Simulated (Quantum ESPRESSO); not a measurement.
# 1T-ZrSSe, 1 layer: a series in biaxial strain, part 5 of 8

Wanted: a table for 1T-ZrSSe, 1 layer against biaxial strain, and what can be fitted to it.

Quantum ESPRESSO 7.5; plane-wave DFT, PBE, GBRV ultrasoft pseudopotentials.

So far. Step 3 (Relaxing the ions, -4 %): The relaxation lowers the energy by 18 meV an atom. Step 6 (Band structure, -4 %): Along this path the valence top lies at Γ and the conduction bottom at M.

### 7. Ground state, -4 %

Level of this step: plane-wave DFT, PBE, PseudoDojo fully relativistic norm-conserving pseudopotentials (Quantum ESPRESSO 7.5).

m0.soc.in

```
&control
  prefix = 'm0.soc'
  outdir = './out'
  pseudo_dir = './pseudo'
  calculation = 'scf'
  tprnfor = .true.
/
&system
  ibrav = 0
  nat = 3
  ntyp = 3
  ecutwfc = 78
  ecutrho = 312
  occupations = 'smearing'
  smearing = 'fd'
  degauss = 0.002
  noncolin = .true.
  lspinorb = .true.
  nbnd = 40
/
&electrons
  conv_thr = 1e-07
  mixing_beta = 0.4
  electron_maxstep = 120
  mixing_mode = 'plain'
/
ATOMIC_SPECIES
  Se  78.9710  Se.dojo-fr-pbe-0.4-standard.upf
  Zr  91.2240  Zr.dojo-fr-pbe-0.4-standard.upf
  S   32.0600  S.dojo-fr-pbe-0.4-standard.upf
CELL_PARAMETERS angstrom
  3.59046325632000 0.00000000000000 0.00000000000000
  -1.79523162816000 3.10943239200000 0.00000000000000
  0.00000000000000 0.00000000000000 18.30225778000000
ATOMIC_POSITIONS crystal
  Se  0.666666666700 0.333333333300 0.413654899600
  Zr  0.000000000000 0.000000000000 0.506625287800
  S   0.333333333300 0.666666666700 0.586470445900
K_POINTS automatic
  6 6 1 0 0 0
```

Launch:

```
> OMP_NUM_THREADS=1 mpirun -n 4 pw.x -nk 2 -in m0.soc.in > m0.soc.out
```

Output:

```text
[banner, memory and clock lines left out]
Program PWSCF v.7.5 starts
[citation notice left out]

[...]
Message from routine setup:
[...]
bravais-lattice index     =            0
     lattice parameter (alat)  =       6.7850  a.u.
     unit-cell volume          =    1378.9003 (a.u.)^3
     number of atoms/cell      =            3
     number of atomic types    =            3
     number of electrons       =        34.00
     number of Kohn-Sham states=           40
     kinetic-energy cutoff     =      78.0000  Ry
     charge density cutoff     =     312.0000  Ry
     scf convergence threshold =      1.0E-07
     mixing beta               =       0.4000
     number of iterations used =            8  plain     mixing
     Exchange-correlation= PBE
                           (   1   4   3   4   0   0   0)
     Non magnetic calculation with spin-orbit

[...]
PseudoPot. # 1 for Se read from file:
     ./pseudo/Se.dojo-fr-pbe-0.4-standard.upf
     Pseudo is Norm-conserving + core correction, Zval = 16.0
     Generated using ONCVPSP code by D. R. Hamann
     Using radial grid of 1214 points, 10 beta functions with:
                l(1) =   0
                l(2) =   0
                l(3) =   1
                l(4) =   1
                l(5) =   1
                l(6) =   1
                l(7) =   2
                l(8) =   2
                l(9) =   2
               l(10) =   2

     PseudoPot. # 2 for Zr read from file:
     ./pseudo/Zr.dojo-fr-pbe-0.4-standard.upf
     Pseudo is Norm-conserving + core correction, Zval = 12.0
     Generated using ONCVPSP code by D. R. Hamann
     Using radial grid of 1622 points, 10 beta functions with:
                l(1) =   0
                l(2) =   0
                l(3) =   1
                l(4) =   1
                l(5) =   1
                l(6) =   1
                l(7) =   2
                l(8) =   2
                l(9) =   2
               l(10) =   2

     PseudoPot. # 3 for S  read from file:
     ./pseudo/S.dojo-fr-pbe-0.4-standard.upf
     Pseudo is Norm-conserving + core correction, Zval =  6.0
     Generated using ONCVPSP code by D. R. Hamann
     Using radial grid of 1146 points, 10 beta functions with:
                l(1) =   0
                l(2) =   0
                l(3) =   1
                l(4) =   1
                l(5) =   1
                l(6) =   1
                l(7) =   2
                l(8) =   2
                l(9) =   2
               l(10) =   2

     atomic species   valence    mass     pseudopotential
     Se               16.00    78.97100     Se( 1.00)
     Zr               12.00    91.22400     Zr( 1.00)
     S                 6.00    32.06000     S ( 1.00)

      6 Sym. Ops. (no inversion) found

[...]
number of k points=     7  Fermi-Dirac smearing, width (Ry)=  0.0020
[...]
Dense  grid:   127953 G-vectors     FFT dimensions: (  40,  40, 200)

     Initial potential from superposition of free atoms

     starting charge      33.9975, renormalised to      34.0000

     negative rho (up, down):  1.398E-05 0.000E+00
     Starting wfcs are   46 randomized atomic wfcs

     per-process dynamical memory:   126.0 Mb

     Self-consistent Calculation

     iteration #  1     ecut=    78.00 Ry     beta= 0.40
     Davidson diagonalization with overlap
     ethr =  1.00E-02,  avg # of iterations =  2.0

     Threshold (ethr) on eigenvalues was too large:
     Diagonalizing with lowered threshold

     Davidson diagonalization with overlap
     ethr =  3.94E-04,  avg # of iterations =  2.3

     negative rho (up, down):  5.214E-06 0.000E+00

     total energy              =    -366.03201015 Ry
     estimated scf accuracy    <       0.14265410 Ry

     iteration #  2     ecut=    78.00 Ry     beta= 0.40
[...]
negative rho (up, down):  1.891E-06 0.000E+00

[...]
total energy              =    -366.04553137 Ry
     estimated scf accuracy    <       0.02284914 Ry

     iteration #  3     ecut=    78.00 Ry     beta= 0.40
[...]
negative rho (up, down):  7.939E-07 0.000E+00

[...]
total energy              =    -366.05091095 Ry
     estimated scf accuracy    <       0.00919397 Ry

     iteration #  4     ecut=    78.00 Ry     beta= 0.40
[...]
negative rho (up, down):  3.658E-07 0.000E+00

[...]
total energy              =    -366.05200047 Ry
     estimated scf accuracy    <       0.00177220 Ry

     iteration #  5     ecut=    78.00 Ry     beta= 0.40
[...]
total energy              =    -366.05203924 Ry
     estimated scf accuracy    <       0.00229432 Ry

     iteration #  6     ecut=    78.00 Ry     beta= 0.40
[...]
total energy              =    -366.05235240 Ry
     estimated scf accuracy    <       0.00024445 Ry

     iteration #  7     ecut=    78.00 Ry     beta= 0.40
[...]
total energy              =    -366.05239644 Ry
     estimated scf accuracy    <       0.00001208 Ry

     iteration #  8     ecut=    78.00 Ry     beta= 0.40
[...]
total energy              =    -366.05239984 Ry
     estimated scf accuracy    <       0.00000152 Ry

     iteration #  9     ecut=    78.00 Ry     beta= 0.40
[...]
total energy              =    -366.05240014 Ry
     estimated scf accuracy    <       0.00000022 Ry

     iteration # 10     ecut=    78.00 Ry     beta= 0.40
[...]
End of self-consistent calculation

          k = 0.0000 0.0000 0.0000 ( 16117 PWs)   bands (ev):

   -49.8541 -49.8541 -47.9969 -47.9969 -47.9900 -47.9900 -47.1049 -47.1049
   -47.1007 -47.1007 -47.0936 -47.0936 -29.0454 -29.0454 -27.3416 -27.3416
   -27.2200 -27.2200 -13.8050 -13.8050 -12.8194 -12.8194  -5.1229  -5.1229
    -3.4240  -3.4240  -3.3798  -3.3798  -2.2207  -2.2207  -0.6446  -0.6446
    -0.4195  -0.4195   0.6019   0.6019   0.6089   0.6089   1.0273   1.0273

          k = 0.0000 0.1925 0.0000 ( 16091 PWs)   bands (ev):

   -49.8481 -49.8481 -47.9967 -47.9967 -47.9900 -47.9898 -47.1046 -47.1046
   -47.1006 -47.1006 -47.0936 -47.0934 -29.0681 -29.0644 -27.3564 -27.3493
   -27.2682 -27.2665 -13.5212 -13.5182 -12.8028 -12.7979  -4.7456  -4.7448
    -4.0818  -4.0490  -3.3008  -3.2965  -2.3922  -2.2943  -1.7615  -1.5940
    -1.2133  -1.1880   0.4587   0.4610   1.3997   1.4124   1.5578   1.5588

[...]
the Fermi energy is    -0.4084 ev

!    total energy              =    -366.05240016 Ry
     estimated scf accuracy    <       0.00000006 Ry
     smearing contrib. (-TS)   =      -0.00020582 Ry
     internal energy E=F+TS    =    -366.05219434 Ry

     The total energy is F=E-TS. E is the sum of the following terms:
     one-electron contribution =   -1352.85473950 Ry
     hartree contribution      =     674.18958405 Ry
     xc contribution           =     -74.86991027 Ry
     ewald contribution        =     387.48287137 Ry

     convergence has been achieved in  10 iterations

     Forces acting on atoms (cartesian axes, Ry/au):

     atom    1 type  1   force =     0.00000000    0.00000000   -0.00090973
     atom    2 type  2   force =     0.00000000   -0.00000000   -0.00002835
     atom    3 type  3   force =     0.00000000    0.00000000    0.00093808

     Total force =     0.001307     Total SCF correction =     0.001971
     SCF correction compared to forces is large: reduce conv_thr to get better values

[...]
```

Elapsed: 57 s, on 4 MPI ranks of Arm Neoverse V1, shared host; peak memory 0.95 GiB.

Numbers from this step:

| Property | Result |
| --- | --- |
| free energy | -4980.3966 eV |
| energy at zero smearing | -4980.3952 eV |
| Fermi energy | -0.4084 eV |
| valence top, on the run's zero | -0.4195 eV |
| conduction bottom, on the run's zero | -0.3574 eV |
| gap by band count | 0.06219 eV |

### 8. Band structure, -4 %

m0.soc.bands.in

```
&control
  prefix = 'm0.soc.bands'
  outdir = './out'
  pseudo_dir = './pseudo'
  calculation = 'bands'
/
&system
  ibrav = 0
  nat = 3
  ntyp = 3
  ecutwfc = 78
  ecutrho = 312
  occupations = 'smearing'
  smearing = 'fd'
  degauss = 0.002
  noncolin = .true.
  lspinorb = .true.
  nbnd = 40
/
&electrons
  conv_thr = 1e-07
  mixing_beta = 0.4
  electron_maxstep = 120
  mixing_mode = 'plain'
/
ATOMIC_SPECIES
  Se  78.9710  Se.dojo-fr-pbe-0.4-standard.upf
  Zr  91.2240  Zr.dojo-fr-pbe-0.4-standard.upf
  S   32.0600  S.dojo-fr-pbe-0.4-standard.upf
CELL_PARAMETERS angstrom
  3.59046325632000 0.00000000000000 0.00000000000000
  -1.79523162816000 3.10943239200000 0.00000000000000
  0.00000000000000 0.00000000000000 18.30225778000000
ATOMIC_POSITIONS crystal
  Se  0.666666666700 0.333333333300 0.413654899600
  Zr  0.000000000000 0.000000000000 0.506625287800
  S   0.333333333300 0.666666666700 0.586470445900
K_POINTS crystal_b
4
  0.0000000000 0.0000000000 0.0000000000 10
  0.5000000000 0.0000000000 0.0000000000 10
  0.3333333333 0.3333333333 0.0000000000 10
  0.0000000000 0.0000000000 0.0000000000 1
```

Launch:

```
> cp -r out/m0.soc.save out/m0.soc.bands.save
> cp out/m0.soc.xml out/m0.soc.bands.xml
> OMP_NUM_THREADS=1 mpirun -n 4 pw.x -nk 4 -in m0.soc.bands.in > m0.soc.bands.out
```

Output:

```text
[banner, memory and clock lines left out]
Program PWSCF v.7.5 starts
[citation notice left out]

[...]
Message from routine setup:
[...]
bravais-lattice index     =            0
     lattice parameter (alat)  =       6.7850  a.u.
     unit-cell volume          =    1378.9003 (a.u.)^3
     number of atoms/cell      =            3
     number of atomic types    =            3
     number of electrons       =        34.00
     number of Kohn-Sham states=           40
     kinetic-energy cutoff     =      78.0000  Ry
     charge density cutoff     =     312.0000  Ry
     Exchange-correlation= PBE
                           (   1   4   3   4   0   0   0)
     Non magnetic calculation with spin-orbit

[...]
PseudoPot. # 1 for Se read from file:
     ./pseudo/Se.dojo-fr-pbe-0.4-standard.upf
     Pseudo is Norm-conserving + core correction, Zval = 16.0
     Generated using ONCVPSP code by D. R. Hamann
     Using radial grid of 1214 points, 10 beta functions with:
                l(1) =   0
                l(2) =   0
                l(3) =   1
                l(4) =   1
                l(5) =   1
                l(6) =   1
                l(7) =   2
                l(8) =   2
                l(9) =   2
               l(10) =   2

     PseudoPot. # 2 for Zr read from file:
     ./pseudo/Zr.dojo-fr-pbe-0.4-standard.upf
     Pseudo is Norm-conserving + core correction, Zval = 12.0
     Generated using ONCVPSP code by D. R. Hamann
     Using radial grid of 1622 points, 10 beta functions with:
                l(1) =   0
                l(2) =   0
                l(3) =   1
                l(4) =   1
                l(5) =   1
                l(6) =   1
                l(7) =   2
                l(8) =   2
                l(9) =   2
               l(10) =   2

     PseudoPot. # 3 for S  read from file:
     ./pseudo/S.dojo-fr-pbe-0.4-standard.upf
     Pseudo is Norm-conserving + core correction, Zval =  6.0
     Generated using ONCVPSP code by D. R. Hamann
     Using radial grid of 1146 points, 10 beta functions with:
                l(1) =   0
                l(2) =   0
                l(3) =   1
                l(4) =   1
                l(5) =   1
                l(6) =   1
                l(7) =   2
                l(8) =   2
                l(9) =   2
               l(10) =   2

     atomic species   valence    mass     pseudopotential
     Se               16.00    78.97100     Se( 1.00)
     Zr               12.00    91.22400     Zr( 1.00)
     S                 6.00    32.06000     S ( 1.00)

      6 Sym. Ops. (no inversion) found

[...]
number of k points=    31  Fermi-Dirac smearing, width (Ry)=  0.0020
[...]
Dense  grid:   127953 G-vectors     FFT dimensions: (  40,  40, 200)

     The potential is recalculated from file :
     ./out/m0.soc.bands.save/charge-density

     Starting wfcs are   46 randomized atomic wfcs

     Band Structure Calculation
     Davidson diagonalization with overlap

     ethr =  2.94E-10,  avg # of iterations = 29.5

     End of band structure calculation

          k = 0.0000 0.0000 0.0000 ( 16117 PWs)   bands (ev):

   -49.8553 -49.8553 -47.9948 -47.9948 -47.9879 -47.9879 -47.1027 -47.1027
   -47.0986 -47.0986 -47.0915 -47.0915 -29.0467 -29.0467 -27.3429 -27.3429
   -27.2213 -27.2213 -13.8063 -13.8063 -12.8206 -12.8206  -5.1245  -5.1245
    -3.4265  -3.4265  -3.3823  -3.3823  -2.2212  -2.2212  -0.6448  -0.6448
    -0.4198  -0.4198   0.6004   0.6004   0.6075   0.6075   1.0261   1.0261

          k = 0.0500 0.0289 0.0000 ( 16161 PWs)   bands (ev):

   -49.8548 -49.8547 -47.9948 -47.9948 -47.9880 -47.9879 -47.1027 -47.1027
   -47.0986 -47.0986 -47.0915 -47.0915 -29.0493 -29.0480 -27.3446 -27.3426
   -27.2266 -27.2265 -13.7793 -13.7785 -12.8199 -12.8179  -5.0879  -5.0873
    -3.5267  -3.5019  -3.3905  -3.3861  -2.1365  -2.1265  -0.8555  -0.8270
    -0.5991  -0.5914   0.6487   0.6493   0.7319   0.7341   1.0866   1.0963

[...]
```

It took 2.2 min on 4 MPI ranks; peak memory 0.97 GiB.

Read from the output:

* valence top, on the run's zero: -0.4198 eV
* conduction bottom, on the run's zero: -0.3588 eV
* gap by band count: 0.06101 eV

Band numbers count within the set of bands kept for display. The electronic bands at the labelled points (eV, zero at the highest filled level of the SCF mesh; v1 is the highest filled band, c1 the lowest empty one):

| point | v4 | v3 | v2 | v1 | c1 | c2 | c3 | c4 |
| --- | --- | --- | --- | --- | --- | --- | --- | --- |
| Γ | -0.23 | -0.23 | 0.00 | 0.00 | 1.02 | 1.02 | 1.03 | 1.03 |
| halfway | -1.43 | -1.30 | -1.07 | -1.03 | 0.56 | 0.57 | 2.22 | 2.24 |
| M | -1.96 | -1.96 | -1.16 | -1.16 | 0.06 | 0.06 | 2.93 | 2.93 |
| halfway | -2.40 | -2.35 | -2.02 | -1.91 | 0.96 | 0.98 | 2.72 | 2.74 |
| K | -2.56 | -2.47 | -2.43 | -2.40 | 2.03 | 2.04 | 2.18 | 2.26 |
| halfway | -1.93 | -1.92 | -1.31 | -1.21 | 1.15 | 1.20 | 1.57 | 1.64 |
| Γ | -0.23 | -0.23 | 0.00 | 0.00 | 1.02 | 1.02 | 1.03 | 1.03 |

An edge by band count lies at the Fermi level or within reach of the smearing, so that band is partly filled.

Along this path the valence top lies at Γ and the conduction bottom at M.

[end of part 5 of 8]

[Logs are printed without paths, hosts, clocks, repeated set-up lines and the standing remarks that a program may print on its own settings, such as how far it seeks lower states.]

[Hosts, paths, dates, database ids (printed as entryN), source tags and the programs' standing remarks are cut or masked in the printed files.]

[Maps of the electrostatic potential energy from the unnamed code leave out the sawtooth potential of an applied field or a dipole correction, so their vacuum need not be flat; planar profiles and work functions include it.]
